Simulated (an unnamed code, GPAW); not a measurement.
# Ballistic transport through propane-1,3-dithiol between two Pd chains, from relaxation to T(E), part 2 of 4

How well does propane-1,3-dithiol between two Pd chains conduct once its atoms have relaxed, and how much do cheaper levels lose?

GPAW 26.7.0 and the unnamed code; unnamed-code plane waves; relaxation of the junction with the lead ends held; PAW set soft_1 (the session's first sound run).

So far. Step 2 (Relaxation): The relaxation lowered the energy of the cell by 2.69 eV.

## Step 3: Plane-wave reference (PBE)

Plane waves give the reference curve, free of the bias of atom-centred orbitals.

This step: unnamed-code plane waves; Landauer transmission by layers, zero bias; PAW set soft_1 (unnamed code).

input.yaml reads:

```yaml
crystal:
  lattice:
    - [11.9941548087, 0.0, 0.0]
    - [0.0, 12.4852869061, 0.0]
    - [0.0, 0.0, 43.4359185069]
  atoms:
    - { symbol: Pd, position: [0.5, 0.5, 0.0287780262] }
    - { symbol: Pd, position: [0.5, 0.5, 0.0863340785] }
    - { symbol: Pd, position: [0.5, 0.5, 0.1438901309] }
    - { symbol: Pd, position: [0.5, 0.5, 0.2014461833] }
    - { symbol: Pd, position: [0.5, 0.5, 0.2590022356] }
    - { symbol: Pd, position: [0.5, 0.5, 0.316558288] }
    - { symbol: Pd, position: [0.5376860449, 0.3925173222, 0.3670677491] }
    - { symbol: Pd, position: [0.4049748889, 0.5528792474, 0.3686299865] }
    - { symbol: S, position: [0.4330014762, 0.438658566, 0.4085342649] }
    - { symbol: H, position: [0.5228617965, 0.5805342211, 0.4389356993] }
    - { symbol: H, position: [0.5965025279, 0.4569285478, 0.4415660173] }
    - { symbol: C, position: [0.5135357435, 0.4938694951, 0.4420306501] }
    - { symbol: H, position: [0.367756572, 0.5049908042, 0.4714191578] }
    - { symbol: C, position: [0.4499030267, 0.4659344266, 0.4718341765] }
    - { symbol: H, position: [0.4342340038, 0.3791744119, 0.4725435093] }
    - { symbol: C, position: [0.5122603465, 0.4990826623, 0.501532093] }
    - { symbol: H, position: [0.5922672239, 0.4567340914, 0.503469621] }
    - { symbol: H, position: [0.5287631079, 0.5855369963, 0.5018735632] }
    - { symbol: S, position: [0.4245768371, 0.4630870788, 0.5351620859] }
    - { symbol: Pd, position: [0.4677211292, 0.5449497797, 0.5784758345] }
    - { symbol: Pd, position: [0.5206483484, 0.4472428717, 0.6277363014] }
    - { symbol: Pd, position: [0.5, 0.5, 0.683441712] }
    - { symbol: Pd, position: [0.5, 0.5, 0.7409977644] }
    - { symbol: Pd, position: [0.5, 0.5, 0.7985538167] }
    - { symbol: Pd, position: [0.5, 0.5, 0.8561098691] }
    - { symbol: Pd, position: [0.5, 0.5, 0.9136659215] }
    - { symbol: Pd, position: [0.5, 0.5, 0.9712219738] }
kpoints:
  mp_grid: { grid: [1, 1, 2] }
hamiltonian:
  xc: pbe
  pseudopotentials: { kind: paw, paw: { folder: soft_1 } }
scf:
  occupations: { method: fermi_dirac, width: 0.1 }
output:
  transmission:
    leads: [[0, 1]]
    e_range: [-2, 2]
    de: 0.025
    kmesh: [1, 1]
    reduced_basis: true
  write_potential: true
  write_density: true
  volumetric_format: npy
  elf: true
```

Run with:

```
> dft run input.yaml --threads 4 --pin off --max-ram 8192MiB --backend cpu --events-out ev --progress --plain --runs-dir out
```

Numbers of over 12 decimals in the logs are rounded to 6 here.

What it wrote:

```text
Engine: dft, aarch64-unknown-linux-gnu
Pseudopotentials: kind: paw
Pseudopotential: Pd, paw, valence charge 18, recommended cutoff 420 eV (normal), soft_1/Pd.paw
Pseudopotential: S, paw, valence charge 6, recommended cutoff 420 eV (normal), soft_1/S.paw
Pseudopotential: H, paw, valence charge 1, recommended cutoff 420 eV (normal), soft_1/H.paw
Pseudopotential: C, paw, valence charge 4, recommended cutoff 420 eV (normal), soft_1/C.paw
Functional definition: PBE
  parameter kappa = 0.804
  parameter beta = 0.066725
  exchange = pbe_x(kappa = kappa, mu = beta*pi^2/3)
  correlation = pbe_c(beta = beta)
Crystal: 27 atoms, lattice volume = 6504.549 Å³
Basis set: ecut = 420 eV, 127005 PW (Γ)
Bands: 191, of which v1, the nominal top of the filled ones, is band 159 counted from 1 (158 counted from 0)
Symmetry: 1 space group operations
Space group: P1 (ITA 1), of the structure as read, at distance tolerance 1.9e-4 Å
k-points: 2
Non-local potential: Pd, projectors of the file, l = 0: 2, l = 1: 2, l = 2: 2, l = 3: 1
Non-local potential: S, projectors of the file, l = 0: 2, l = 1: 2, l = 2: 1
Non-local potential: H, projectors of the file, l = 0: 2, l = 1: 1
Non-local potential: C, projectors of the file, l = 0: 2, l = 1: 2, l = 2: 1
PAW form: soft (Blöchl's): semilocal exchange-correlation on the pseudo side does not see the compensation charge
PAW one-centre angular grid: Pd, 590 points (default); XC on 64 Gauss nodes
PAW one-centre angular grid: S, 110 points (default); XC on 64 Gauss nodes
PAW one-centre angular grid: H, 110 points (default); XC on 64 Gauss nodes
PAW one-centre angular grid: C, 110 points (default); XC on 64 Gauss nodes
Initial density: superposition of atomic densities (neutral atoms: chi_scale 0, normalization atom)
Initial wavefunctions: pseudopotential atomic-orbital guess
Functional: x = pbe(κ = 0.804, μ = 0.219515), c = pbe(β = 0.066725)
SCF iter   1: F=—  HF=-114207.345709 eV  |F-HF|=—  |Δ(HF+E_count)|=         —  Δρ=3.71e-2  dr2=1.38e2  ethr=3.10e-3  ⟨swp⟩=16.5  Hψ=2649  notcnv=0
preconditioner: auto → LDOS  [metal: Δε(μ)=0.032 eV  Ē_g=4.058 eV  σ=0.100 eV  W_gap=0.08  n_scr=494 (ndim 8)  ℏωp=6.2 eV  f_vac=0.855  D(μ)=31.04/eV (n_scr^D=92)  β→1.0]
SCF iter   2: F=—  HF=-114194.797160 eV  |F-HF|=—  |Δ(HF+E_count)|=    1.25e1  Δρ=3.38e-2  dr2=1.25e2  ethr=3.10e-3  ⟨swp⟩=10.0  Hψ=1197  notcnv=0  defer=1
SCF iter   3: F=—  HF=-114184.698505 eV  |F-HF|=—  |Δ(HF+E_count)|=    1.01e1  Δρ=9.58e-3  dr2=1.53e1  ethr=3.10e-3  ⟨swp⟩=4.0  Hψ=1024  notcnv=0  defer=24
SCF iter   4: F=—  HF=-114183.504335 eV  |F-HF|=—  |Δ(HF+E_count)|=    1.19e0  Δρ=5.08e-3  dr2=4.20e0  ethr=3.10e-3  ⟨swp⟩=3.5  Hψ=887  notcnv=0  defer=19
[...]
SCF iter   9: F=—  HF=-114183.071085 eV  |F-HF|=—  |Δ(HF+E_count)|=   1.00e-3  Δρ=2.58e-4  dr2=1.13e-2  ethr=1.87e-5  ⟨swp⟩=2.0  Hψ=361  notcnv=0  defer=18
[...]
SCF iter  13: F=—  HF=-114183.071091 eV  |F-HF|=—  |Δ(HF+E_count)|=   4.86e-5  Δρ=1.58e-5  dr2=3.38e-5  ethr=3.69e-8  ⟨swp⟩=2.0  Hψ=371  notcnv=0  defer=18
SCF iter  14: F=—  HF=-114183.071602 eV  |F-HF|=—  |Δ(HF+E_count)|=   5.11e-4  Δρ=6.37e-6  dr2=5.82e-6  ethr=1.06e-8  ⟨swp⟩=2.5  Hψ=472  notcnv=0  defer=23
SCF iter  15: F=—  HF=-114183.071606 eV  |F-HF|=—  |Δ(HF+E_count)|=   4.02e-6  Δρ=2.85e-6  dr2=1.05e-6  ethr=1.83e-9  ⟨swp⟩=2.5  Hψ=472  notcnv=0  defer=23
SCF iter  16: F=—  HF=-114183.071609 eV  |F-HF|=—  |Δ(HF+E_count)|=   2.89e-6  Δρ=1.51e-6  dr2=2.55e-7  ethr=3.29e-10  ⟨swp⟩=2.0  Hψ=469  notcnv=0  defer=23
SCF iter  17: F=-114183.071610 eV  HF=-114183.071610 eV  |F-HF|=2.39e-8  |Δ(HF+E_count)|=   2.83e-7  Δρ=8.42e-7  dr2=8.67e-8  ethr=3.14e-11  ⟨swp⟩=32.5  Hψ=1660  notcnv=0
smearing: bands 158 to 159 share 1.946 electrons (they would hold 2.000 with every lower band full and every higher one empty; bands counted from 0; each is filled to between 0.4650 and 0.5111 of a full level; at each k-point the levels lie within 1.8e-2 eV, against a smearing width of 0.1000 eV). The entropy term TS of this state is 1.5716 eV
SCF 1 converged in 17 iterations: F = -114183.071610 eV  dr2 = 8.67e-8
[...]
WARN: The input density's exchange-correlation potential varies sharply where the density is thin. Do not read a vacuum level from v_tot or v_xc, or from such a field of the output density. On a cell that repeats whose density bears no net charge and no dipole along the vacuum's axis use v_es (v_loc + v_h of the components); under efield.dipole_correction with no amplitude use v_es + v_field, which holds any external [...]
SCF converged after 17 iterations
Free energy (F): -114183.071610 eV
Harris-Foulkes:  -114183.071610 eV  (|F-HF|=2.39e-8)
Internal energy: -114181.500031 eV  (E = F + TS)
E sigma→0 (E₀):  -114182.285820 eV
Entropy (-TS):   -1.571578 eV (-58.207 meV/atom)
Fermi energy:    -4.106491 eV
--- Per-component energies (eV) ---
  E_band       = -9092.988140
  E_kinetic    = 7762.160649
  E_local      = -127207.698242  (includes V_loc(G=0)·N_el)
  E_nonlocal   = 6112.863893
  E_hartree    = 57162.369606
  E_xc         = -2541.345435
  E_vxc        = -3142.266661  (∫ρ·V_xc dr)
  E_paw        = -62535.208825  (= ΣΔE_a)
  E_vpaw       = -6942.780463  (= ΣTr[D̂ρ^β])
  E_aug_tail   = -0.002740  (compensation charges beyond the density's cutoff)
  E_ewald      = 7065.361062
  E_smearing   = -1.571578  (= −TS)
  E_closure    = 0.000000  (closes the sum)
  Σ components = -114183.071610   (vs F -114183.071610, Δ=0.00e0)
--- Band table (eV) ---
  k-point 0: bands = [... 155 lower, -4.2340, -4.2134, -4.1512, -4.1079, -4.0931, -4.0594, -4.0139, -4.0011, ... 28 higher]
  k-point 1: bands = [... 155 lower, -4.2523, -4.2067, -4.1622, -4.1109, -4.0925, -4.0564, -4.0085, -3.9923, ... 28 higher]
Error: transmission: the layers need 6.65 GiB and 6.21 GiB are left: raise the memory limit; a lower cutoff, a narrower range of energies or a smaller cross-section takes less, and so, most of all in a narrow cell, do fewer energies or wavevectors
```

Elapsed: 3.7 min, on 4 threads of Arm Neoverse V2, shared host; peak memory 6.7 GiB.

Reading the cycles: dr2 is the Hartree energy of the density residual (eV), the measure of convergence; HF is the Harris–Foulkes estimate of the energy, which meets the free energy F at convergence.

The run ended with an error after its SCF cycle had converged; no result of it is taken.

The program's message: “Error: transmission: the layers need 6.65 GiB and 6.21 GiB are left: raise the memory limit; a lower cutoff, a narrower range of energies or a smaller cross-section takes less, and so, most of all in …”

[end of part 2 of 4]

[Logs are printed without paths, hosts, clocks, repeated set-up lines and the standing remarks that a program may print on its own settings, such as how far it seeks lower states.]

[Hosts, paths, dates, database ids (printed as entryN), source tags and the programs' standing remarks are cut or masked in the printed files.]
